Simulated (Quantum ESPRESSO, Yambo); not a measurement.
Planning a run of Quantum ESPRESSO 7.5 on HfO2 (1T monolayer). The input:

```
&control
  calculation = 'nscf'
  prefix = 'x'
  outdir = 'o'
  pseudo_dir = 'pseudo'
/
&system
  ibrav = 0
  nat = 3
  ntyp = 2
  ecutwfc = 72.0
  nbnd = 259
  force_symmorphic = .true.
/
&electrons
  conv_thr = 1e-9
  electron_maxstep = 80
  diago_full_acc = .true.
  diago_thr_init = 5e-6
/
ATOMIC_SPECIES
  Hf 178.49 Hf.upf
  O 15.999 O.upf
CELL_PARAMETERS angstrom
  3.2438569870 -0.0000000003 0.0000000000
  -1.6219284933 2.8092625571 0.0000000000
  0.0000000000 0.0000000000 14.0000000000
ATOMIC_POSITIONS crystal
  Hf 0.0000000000 0.0000000000 0.5000000000
  O 0.3333333333 0.6666666667 0.5688228846
  O 0.6666666667 0.3333333333 0.4311771154
K_POINTS automatic
  9 9 1 0 0 0
```

```sh
OMP_NUM_THREADS=1 mpirun -n 4 pw.x -nk 4 -in pw.in > pw.out
```

**Question.** Estimate wall time and host memory on 4 MPI ranks of Arm Neoverse V1, shared host.

It took 82 s; on shared hardware allow 41 s to 2.7 min. Peak host memory was 1.0 GiB.

[Paths, hosts, dates, memory and timing lines, banners, echoed tables and standing remarks are left out of the program output.]

[Logs are printed without paths, hosts, clocks, repeated set-up lines and the standing remarks that a program may print on its own settings, such as how far it seeks lower states.]

[Runs of the session that timed out or met a known fault of the program may be left out.]

[Hosts, paths, dates, database ids (printed as entryN), source tags and the programs' standing remarks are cut or masked in the printed files.]
